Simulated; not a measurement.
## As2PtS2 (heterobilayer): the gap up the ladder of methods

Wanted: a ladder of band gaps for As2PtS2 (heterobilayer), from density functionals to G0W0.

Method: density functionals, hybrids and G0W0, plane waves, PAW.

### Step 1. Set-up

The cell holds 5 atoms: 1 Pt, 2 S and 2 As. Its edges and angles: a = 3.601 Å, b = 3.601 Å, c = 35.100 Å, α = 90.0°, β = 90.0°, γ = 120.0°. Regions: layer 1 (PtS2), 3 atoms (1 Pt and 2 S); layer 2 (As-hc), 2 atoms (2 As). Vacuum lies along c.

The structure was relaxed with PBE-D3(BJ). In the band run's own cell and settings the largest force is 0.13 eV/Å. The runs that relaxed it are not among those shown. Spin-orbit coupling is left out unless a step names it. The Coulomb interaction is cut off across the vacuum.

The logs state that the PAW files were generated under PBE.

### Step 2. PBE on the 6×6×1 mesh

Levels along a band path and on the mesh show where this functional puts the band edges.

This step: DFT, PBE, plane waves, PAW; PAW set soft_1.

The input, input.yaml:

```yaml
crystal:
  lattice:
    - [3.6008887354, 0.0, 0.0]
    - [-1.8004443677, 3.1184611211, 0.0]
    - [0.0, 0.0, 35.1]
  atoms:
    - { symbol: Pt, position: [0.0, 0.0, 0.4502861351] }
    - { symbol: S, position: [0.3333333333, 0.6666666667, 0.4844125448] }
    - { symbol: S, position: [0.6666666667, 0.3333333333, 0.4152999303] }
    - { symbol: As, position: [0.0, 0.0, 0.5847000697] }
    - { symbol: As, position: [0.6666666667, 0.3333333333, 0.545929321] }
  periodic: [true, true, false]
kpoints:
  mp_grid: { grid: [6, 6, 1] }
  band_path:
    path:
      - [0, 0, 0]
      - [0.5, 0, 0]
      - [0.3333333333333, 0.3333333333333, 0]
      - [0, 0, 0]
    npoints: 10
hamiltonian:
  xc: pbe
  pseudopotentials: { kind: paw, paw: { folder: soft_1 } }
scf:
  occupations: { method: fermi_dirac, width: 0.02 }
  n_extra_bands: 5
output:
  eigenvalues: true
  forces: true
  stress: true
  write_density: true
  write_potential: true
  elf: true
  volumetric_format: npy
```

Launch:

```
dft run input.yaml --threads 4 --pin off --max-ram 17510MiB --backend cpu --events-out ev --progress --plain --runs-dir out
```

Numbers of over 12 decimals in the logs are rounded to 6 here.

The log of the run:

```text
scf.n_extra_bands = 5 over 30 filled bands (N_el = 60.0): the run solves 35 bands
Engine: dft, aarch64-unknown-linux-gnu
Pseudopotentials: kind: paw
Pseudopotential: Pt, paw, valence charge 18, recommended cutoff 420 eV (normal), soft_1/Pt.paw
Pseudopotential: S, paw, valence charge 6, recommended cutoff 420 eV (normal), soft_1/S.paw
Pseudopotential: As, paw, valence charge 15, recommended cutoff 420 eV (normal), soft_1/As.paw
Functional definition: PBE
  parameter kappa = 0.804
  parameter beta = 0.066725
  exchange = pbe_x(kappa = kappa, mu = beta*pi^2/3)
  correlation = pbe_c(beta = beta)
Crystal: 5 atoms, lattice volume = 394.146 Å³
Basis set: ecut = 420 eV, 7593 PW (Γ), exchange–correlation on 50×50×480 points (8 copies of the dense FFT grid, shifted against one another)
Bands: 35, of which v1, the nominal top of the filled ones, is band 30 counted from 1 (29 counted from 0)
Symmetry: 6 space group operations
Space group: P3m1 (ITA 156), of the structure as read, at distance tolerance 7.3e-5 Å
k-points: 7 of 36 (time reversal used)
Non-local potential: Pt, projectors of the file, l = 0: 3, l = 1: 2, l = 2: 2, l = 3: 1
Non-local potential: S, projectors of the file, l = 0: 2, l = 1: 2, l = 2: 1
Non-local potential: As, projectors of the file, l = 0: 2, l = 1: 2, l = 2: 3, l = 3: 1
PAW form: soft (Blöchl's): semilocal exchange-correlation on the pseudo side does not see the compensation charge
PAW one-centre angular grid: Pt, 590 points (default); XC on 64 Gauss nodes
PAW one-centre angular grid: S, 110 points (default); XC on 64 Gauss nodes
PAW one-centre angular grid: As, 590 points (default); XC on 64 Gauss nodes
Initial density: superposition of atomic densities (neutral atoms: chi_scale 0, normalization atom)
Initial wavefunctions: pseudopotential atomic-orbital guess
Functional: x = pbe(κ = 0.804, μ = 0.219515), c = pbe(β = 0.066725)
SCF iter   1: F=—  HF=-24043.421630 eV  |F-HF|=—  |Δ(HF+E_count)|=         —  Δρ=3.92e-2  dr2=8.00e0  ethr=3.10e-3  ⟨swp⟩=15.4  Hψ=1652  notcnv=0
preconditioner: auto → Resta (q_TF=auto, 1.994 Å⁻¹)  ε∞=2.6  [insulator: Δε(μ)=1.160 eV  Ē_g=8.252 eV  σ=0.020 eV  W_gap=1.00  n_scr=22 (ndim 8)  ℏωp=10.6 eV  f_vac=0.725  D(μ)=0.00/eV (n_scr^D=0)  ε∞_Penn≈2.6  vacuum switching on, ρ_ref=4.9e-3 e/Å³]
SCF iter   2: F=—  HF=-24043.184164 eV  |F-HF|=—  |Δ(HF+E_count)|=   2.37e-1  Δρ=2.55e-2  dr2=1.45e1  ethr=3.10e-3  ⟨swp⟩=4.6  Hψ=753  notcnv=0  defer=7
preconditioner: auto → LDOS  [metal: Δε(μ)=0.063 eV  Ē_g=8.826 eV  σ=0.020 eV  W_gap=0.47  n_scr=22 (ndim 8)  ℏωp=10.6 eV  f_vac=0.727  D(μ)=2.79/eV (n_scr^D=12)  β→1.0]
SCF iter   3: F=—  HF=-24042.097647 eV  |F-HF|=—  |Δ(HF+E_count)|=    1.09e0  Δρ=6.72e-3  dr2=1.28e-1  ethr=3.10e-3  ⟨swp⟩=4.0  Hψ=550  notcnv=0  defer=4
SCF iter   4: F=—  HF=-24042.139557 eV  |F-HF|=—  |Δ(HF+E_count)|=   4.19e-2  Δρ=3.49e-3  dr2=3.78e-1  ethr=2.14e-4  ⟨swp⟩=4.6  Hψ=676  notcnv=0  defer=4
SCF iter   5: F=—  HF=-24042.099205 eV  |F-HF|=—  |Δ(HF+E_count)|=   4.04e-2  Δρ=1.31e-3  dr2=4.55e-2  ethr=2.14e-4  ⟨swp⟩=5.0  Hψ=490  notcnv=0  defer=5
SCF iter   6: F=—  HF=-24042.094216 eV  |F-HF|=—  |Δ(HF+E_count)|=   4.99e-3  Δρ=3.66e-4  dr2=1.37e-3  ethr=7.58e-5  ⟨swp⟩=3.1  Hψ=370  notcnv=0  defer=4
SCF iter   7: F=—  HF=-24042.094400 eV  |F-HF|=—  |Δ(HF+E_count)|=   1.84e-4  Δρ=2.16e-4  dr2=4.53e-4  ethr=2.29e-6  ⟨swp⟩=3.6  Hψ=601  notcnv=0  defer=4
SCF iter   8: F=—  HF=-24042.094335 eV  |F-HF|=—  |Δ(HF+E_count)|=   6.50e-5  Δρ=7.06e-5  dr2=5.84e-5  ethr=7.56e-7  ⟨swp⟩=3.0  Hψ=438  notcnv=0  defer=4
SCF iter   9: F=—  HF=-24042.094400 eV  |F-HF|=—  |Δ(HF+E_count)|=   6.42e-5  Δρ=2.48e-5  dr2=1.06e-5  ethr=9.74e-8  ⟨swp⟩=3.3  Hψ=528  notcnv=0  defer=4
SCF iter  10: F=—  HF=-24042.094399 eV  |F-HF|=—  |Δ(HF+E_count)|=   6.39e-7  Δρ=8.28e-6  dr2=6.97e-7  ethr=1.77e-8  ⟨swp⟩=3.1  Hψ=463  notcnv=0  defer=4
SCF iter  11: F=-24042.094399 eV  HF=-24042.094399 eV  |F-HF|=6.27e-8  |Δ(HF+E_count)|=   1.14e-7  Δρ=2.31e-6  dr2=8.51e-8  ethr=1.67e-10  ⟨swp⟩=21.9  Hψ=2945  notcnv=0
SCF 1 converged in 11 iterations: F = -24042.094399 eV  dr2 = 8.51e-8
[...]
NSCF: frozen V_eff on 31 k-points
WARN: The input density's exchange-correlation potential varies sharply where the density is thin. Do not read a vacuum level from v_tot or v_xc, or from such a field of the output density. On a cell that repeats whose density bears no net charge and no dipole along the vacuum's axis use v_es (v_loc + v_h of the components); under efield.dipole_correction with no amplitude use v_es + v_field, which holds any external [...]
SCF converged after 11 iterations
Free energy (F): -24042.094399 eV
Harris-Foulkes:  -24042.094399 eV  (|F-HF|=6.27e-8)
Internal energy: -24042.094399 eV  (E = F + TS)
E sigma→0 (E₀):  -24042.094399 eV
Entropy (-TS):   -0.000000 eV (-0.000 meV/atom)
Fermi energy:    -4.655196 eV
--- Per-component energies (eV) ---
  E_band       = -1726.628017
  E_kinetic    = 999.340403
  E_local      = -187763.252153  (includes V_loc(G=0)·N_el)
  E_nonlocal   = -513.847783
  E_hartree    = 93347.544459
  E_xc         = -549.961529
  E_vxc        = -582.967190  (∫ρ·V_xc dr)
  E_paw        = -14727.218024  (= ΣΔE_a)
  E_vpaw       = -561.026657  (= ΣTr[D̂ρ^β])
  E_aug_tail   = 0.001120  (compensation charges beyond the density's cutoff)
  E_ewald      = 85165.299108
  E_smearing   = -0.000000  (= −TS)
  E_closure    = -0.000000  (closes the sum)
  Σ components = -24042.094399   (vs F -24042.094399, Δ=0.00e0)
--- Forces (eV/Å), atoms counted from 1 ---
  atom   1  Pt     0.00000000     0.00000000    -0.10596496
  atom   2  S     -0.00000000     0.00000000    -0.02653838
  atom   3  S      0.00000000     0.00000000    -0.10704593
  atom   4  As     0.00000000    -0.00000000     0.13399602
  atom   5  As     0.00000000     0.00000000     0.10566921
  max |Σ_I F_I| component: 1.16e-4 eV/Å
--- 2D stress c σ (N/m, compression-positive) ---
        2.491872       0.000000       0.000000
        0.000000       2.491872       0.000000
        0.000000       0.000000       0.000000
  P = ½ c Tr σ = 2.4919 N/m
--- Band table (eV; the first three rows and the last of 7) ---
  k-point 0: bands = [... 26 lower, -6.6893, -5.7727, -5.7727, -4.9104, -3.2979, -3.2979, -3.2018, -2.0445, ... 1 higher]
  k-point 1: bands = [... 26 lower, -6.7559, -6.3607, -6.2812, -5.2413, -3.8459, -3.5474, -2.9491, -1.4592, ... 1 higher]
  k-point 2: bands = [... 26 lower, -7.5228, -6.9794, -6.9365, -5.9173, -4.3599, -3.5964, -2.9439, -1.6359, ... 1 higher]
  k-point 6: bands = [... 26 lower, -7.9129, -7.3056, -7.0874, -6.7993, -4.3356, -3.8073, -2.5449, -1.1838, ... 1 higher]
```

It took 8.9 s on 4 threads of Arm Neoverse V1, shared host; peak memory 0.8 GiB.

This step gave:

- filled bands: 30
- gap: 0.3449 eV
- valence top at: k = (0.033, 0.033, 0.000)
- conduction bottom at: k = (0.300, 0.000, 0.000)
- least direct gap: 0.9843 eV
- cell height: 35.10 Å
- thickness between outer atoms: 5.946 Å
- ionisation potential (top face): 4.476 eV
- electron affinity (top face): 4.131 eV

Over mesh and path the gap is 0.345 eV, from k = (0.033, 0.033, 0.000) to k = (0.300, 0.000, 0.000). The least direct gap found is 0.984 eV, at k = (0.100, 0.100, 0.000). The program's warnings for this run: xc potential rough in thin density.

### Step 3. PBE+SOC on the 6×6×1 mesh

This run has two-component orbitals with spin-orbit coupling.

This step: DFT, PBE with spin-orbit coupling, plane waves, PAW; PAW set soft_1.

Changes to input.yaml since step 2:

```diff
@@ -16,13 +16,18 @@
     path:
-      - [0, 0, 0]
-      - [0.5, 0, 0]
-      - [0.3333333333333, 0.3333333333333, 0]
-      - [0, 0, 0]
-    npoints: 10
+      - [0.0, 0.0, 0.0]
+      - [0.5, 0.0, 0.0]
+      - [0.3333333333, 0.3333333333, 0.0]
+      - [0.0333333333, 0.0333333333, 0.0]
+      - [0.3, 0.0, 0.0]
+      - [0.1, 0.1, 0.0]
+    npoints: 1
 hamiltonian:
   xc: pbe
-  pseudopotentials: { kind: paw, paw: { folder: soft_1 } }
+  pseudopotentials: { kind: paw_fr, paw: { folder: soft_1 } }
 scf:
   occupations: { method: fermi_dirac, width: 0.02 }
-  n_extra_bands: 5
+  n_extra_bands: 10
+magnetization:
+  noncollinear: true
+  spin_orbit: true
 output:
@@ -31,5 +36 @@
   stress: true
-  write_density: true
-  write_potential: true
-  elf: true
-  volumetric_format: npy
```

The log of the run:

```text
[...]
non-collinear run that drives no moment, with spin-orbit: no starting moment large enough to seed its density (crystal.atoms[].spin), no starting occupations that ask for one, no magnetisation constraint and no magnetic field, so the semilocal B_xc is pinned to zero
Crystal: 5 atoms, lattice volume = 394.146 Å³
Basis set: ecut = 420 eV, 7593 PW (Γ), exchange–correlation on 50×50×480 points (8 copies of the dense FFT grid, shifted against one another)
Bands: 70, of which v1, the nominal top of the filled ones, is band 60 counted from 1 (59 counted from 0)
Symmetry: 6 space group operations + 6 with time reversal
[...]
k-points: 7 of 36 (time reversal used)
Projection manifold: j_resolved (fully-relativistic pseudo-atomic orbitals)
[...]
atom   1  Pt     0.00000000     0.00000000    -0.12158561
  atom   2  S     -0.00000000     0.00000000    -0.00932118
  atom   3  S      0.00000000    -0.00000000    -0.12163871
  atom   4  As    -0.00000000     0.00000000     0.13680848
  atom   5  As     0.00000000     0.00000000     0.11568598
  max |Σ_I F_I| component: 5.10e-5 eV/Å
--- 2D stress c σ (N/m, compression-positive) ---
        2.513868       0.000000       0.000000
       -0.000000       2.513868       0.000000
        0.000000       0.000000       0.000000
  P = ½ c Tr σ = 2.5139 N/m
--- Band table (eV; the first three rows and the last of 7) ---
  k-point 0: bands = [... 56 lower, -5.6459, -5.6459, -4.8964, -4.8964, -3.4043, -3.4043, -3.2481, -3.2481, ... 6 higher]
  k-point 1: bands = [... 56 lower, -6.2670, -6.2573, -5.2950, -5.1734, -3.9031, -3.8174, -3.5315, -3.5169, ... 6 higher]
  k-point 2: bands = [... 56 lower, -6.8405, -6.7613, -5.9182, -5.9013, -4.3573, -4.3251, -3.5942, -3.5935, ... 6 higher]
  k-point 6: bands = [... 56 lower, -7.1974, -6.9141, -6.8966, -6.7169, -4.3837, -4.2398, -3.8413, -3.7416, ... 6 higher]
[key lines of the parts left out:]
SCF converged after 10 iterations
Magnetization: |M| = 0.0000 μB,  M = (+0.0000, +0.0000, +0.0000) μB
Free energy (F): -24077.041913 eV
Fermi energy:    -4.648533 eV
```

The job ended after 34 s (4 threads; peak memory 2.2 GiB).

Numbers from this step:

```yaml
gap: 0.3117 eV
valence_top_at: k = (0.033, 0.033, 0.000)
conduction_bottom_at: k = (0.300, 0.000, 0.000)
least_direct_gap: 0.8377 eV
cell_height: 35.10 Å
thickness_between_outer_atoms: 5.946 Å
ionisation_potential_top_face: 4.440 eV
electron_affinity_top_face: 4.129 eV
```

Over mesh and listed points the gap is 0.312 eV, from k = (0.033, 0.033, 0.000) to k = (0.300, 0.000, 0.000). The least direct gap found is 0.838 eV, at k = (0.100, 0.100, 0.000). PBE+SOC against PBE: 0.312 − 0.345 = −0.033 eV, with the same mesh, set of files (read in its fully relativistic form for the spin-orbit run) and cutoff, and both edges at the same k points. The spin-orbit run sees mesh and listed points alone, so its gap is an upper bound: the coupling can move an edge off these points, the more so as this crystal has no centre of inversion, and the change over the zone, its sign included where it is small, is not known.

### Step 4. HSE06 on the 6×6×1 mesh

HSE06 mixes in a quarter of exact exchange at short range.

This step: DFT, HSE06, plane waves, PAW; PAW set soft_1.

Changes to input.yaml since step 3:

```diff
@@ -24,13 +24,8 @@
 hamiltonian:
-  xc: pbe
-  pseudopotentials: { kind: paw_fr, paw: { folder: soft_1 } }
+  xc: hse06
+  pseudopotentials: { kind: paw, paw: { folder: soft_1 } }
 scf:
-  occupations: { method: fermi_dirac, width: 0.02 }
-  n_extra_bands: 10
-magnetization:
-  noncollinear: true
-  spin_orbit: true
+  occupations: { method: fixed }
+  n_extra_bands: 5
 output:
   eigenvalues: true
-  forces: true
-  stress: true
```

The log of the run:

```text
[...]
davidson cushion auto → on  (no smearing: the cushion is to keep the highest requested band from converging to the state above it; pin scf.eigensolver.cushion to override)
Crystal: 5 atoms, lattice volume = 394.146 Å³
Basis set: ecut = 420 eV, 7593 PW (Γ)
Bands: 35, of which v1, the nominal top of the filled ones, is band 30 counted from 1 (29 counted from 0)
Symmetry: 6 space group operations
[...]
k-points: 7 of 36 (time reversal used)
[...]
k-point 0: bands = [... 26 lower, -7.2872, -6.2184, -6.2184, -5.1115, -3.1616, -3.1616, -2.9114, -1.6978, ... 1 higher]
  k-point 1: bands = [... 26 lower, -7.4037, -7.1013, -6.8195, -5.5674, -3.7464, -3.4006, -2.6967, -1.0460, ... 1 higher]
  k-point 2: bands = [... 26 lower, -8.3077, -7.7984, -7.6819, -6.3621, -4.2307, -3.4299, -2.7101, -1.2881, ... 1 higher]
  k-point 6: bands = [... 26 lower, -8.6810, -8.1086, -7.9391, -7.7029, -4.1943, -3.6014, -2.2677, -0.7651, ... 1 higher]
  the weakly bound empty levels are not read free of the cell's end (exact_exchange)
[key lines of the parts left out:]
Free energy (F): -24047.460352 eV
Fermi energy:    -5.111469 eV
```

It took 2.8 min on 4 threads; peak memory 6.2 GiB; 11 min of CPU time.

Numbers from this step:

```yaml
gap: 0.7155 eV
valence_top_at: k = (0.033, 0.033, 0.000)
conduction_bottom_at: k = (0.300, 0.000, 0.000)
least_direct_gap: 1.414 eV
ionisation_potential_top_face: 4.753 eV
electron_affinity_top_face: 4.037 eV
exact_exchange_fraction: 0.25
```

Over mesh and listed points the gap is 0.716 eV, from k = (0.033, 0.033, 0.000) to k = (0.300, 0.000, 0.000). The least direct gap found is 1.414 eV, at k = (0.100, 0.100, 0.000). On the 6×6×1 mesh alone the same run gives 0.881 eV, so that mesh misses an edge of HSE06: 0.881 − 0.716 = +0.165 eV. HSE06 against PBE: 0.716 − 0.345 = +0.371 eV, with the same mesh, files and cutoff, and both edges at the same k points. The program's warnings for this run: metallic iterate.

### Step 5. G0W0@PBE, 6×6×1 mesh, 581 empty bands, screening to 75 eV, PAW set soft_1 files

G0W0 replaces the xc potential by a self-energy built once from the orbitals of the start. Levels are corrected in the window of bands that the input names, at points of the mesh.

This step: G0W0 on PBE, plane waves, PAW; PAW set soft_1.

Changes to input.yaml since step 4:

```diff
@@ -14,13 +14,4 @@
   mp_grid: { grid: [6, 6, 1] }
-  band_path:
-    path:
-      - [0.0, 0.0, 0.0]
-      - [0.5, 0.0, 0.0]
-      - [0.3333333333, 0.3333333333, 0.0]
-      - [0.0333333333, 0.0333333333, 0.0]
-      - [0.3, 0.0, 0.0]
-      - [0.1, 0.1, 0.0]
-    npoints: 1
 hamiltonian:
-  xc: hse06
+  xc: pbe
   pseudopotentials: { kind: paw, paw: { folder: soft_1 } }
@@ -28,4 +19,8 @@
   occupations: { method: fixed }
-  n_extra_bands: 5
-output:
-  eigenvalues: true
+  convergence: { dr2_threshold: 1.0e-10 }
+gw:
+  n_empty_bands: 581
+  ecut_chi: 75.0
+  qp_bands: [v2, c2]
+  qp_kpoints: band_edges
+  screening: { model: contour_deformation }
```

The log of the run:

```text
[...]
Crystal: 5 atoms, lattice volume = 394.146 Å³
Basis set: ecut = 420 eV, 7593 PW (Γ)
Bands: 36, of which v1, the nominal top of the filled ones, is band 30 counted from 1 (29 counted from 0)
Symmetry: 6 space group operations
[...]
k-points: 7 of 36 (time reversal used)
[...]
1    32     -3.5474   -16.3816    -2.9653   -19.8363  0.6944    -3.0447    -3.0580  root
[...]
6    29     -7.0874   -25.3198     3.5592   -21.5669  0.6927    -7.2801    -7.2811  root
     6    30     -6.7993   -23.8240     3.2433   -20.3775  0.6815    -7.0049    -7.0026  root
     6    31     -4.3356   -16.2256    -3.0280   -19.7267  0.7118    -3.8522    -3.8626  root
     6    32     -3.8073   -15.9404    -3.3166   -19.7327  0.7010    -3.3171    -3.3317  root
[key lines of the parts left out:]
SCF converged after 19 iterations
Free energy (F): -24042.094437 eV
Fermi energy:    -4.910444 eV
```

Run time: 12 min. Hardware: 4 threads; peak memory 7.2 GiB; 47 min of CPU time.

This step gave:

```yaml
bands_summed: 611
plane_waves_in_the_screening_matrix: 631
g0w0_gap_over_the_corrected_points: 1.167 eV
k_of_the_valence_top: 0, 0, 0
k_of_the_conduction_bottom: 0, 0.3333, 0
starting_gap_on_the_mesh: 0.5506 eV
z_at_the_valence_top: 0.7282
z_at_the_conduction_bottom: 0.7185
least_direct_g0w0_gap_over_the_corrected_points: 1.905 eV
```

Over 6 of 7 irreducible mesh points the G0W0 gap is 1.167 eV, from k = Γ to k = (0.000, 0.333, 0.000). The PBE gap of this run on the mesh is 0.551 eV. The two states that bound the G0W0 gap lie that far apart at the start, so the correction of the gap is 1.167 − 0.551 = +0.616 eV. The program's warnings for this run: metallic iterate.

(Part 1 of 2 ends here.)

[Paths, hosts, dates, memory and timing lines, banners, echoed tables and standing remarks are left out of the program output.]

[Logs are printed without paths, hosts, clocks, repeated set-up lines and the standing remarks that a program may print on its own settings, such as how far it seeks lower states.]

[Runs of the session that timed out or met a known fault of the program may be left out.]

[Cells called generated may have been cut or substituted from an entry of the Crystallography Open Database or the Materials Project.]

[Hosts, paths, dates, database ids (printed as entryN), source tags and the programs' standing remarks are cut or masked in the printed files.]
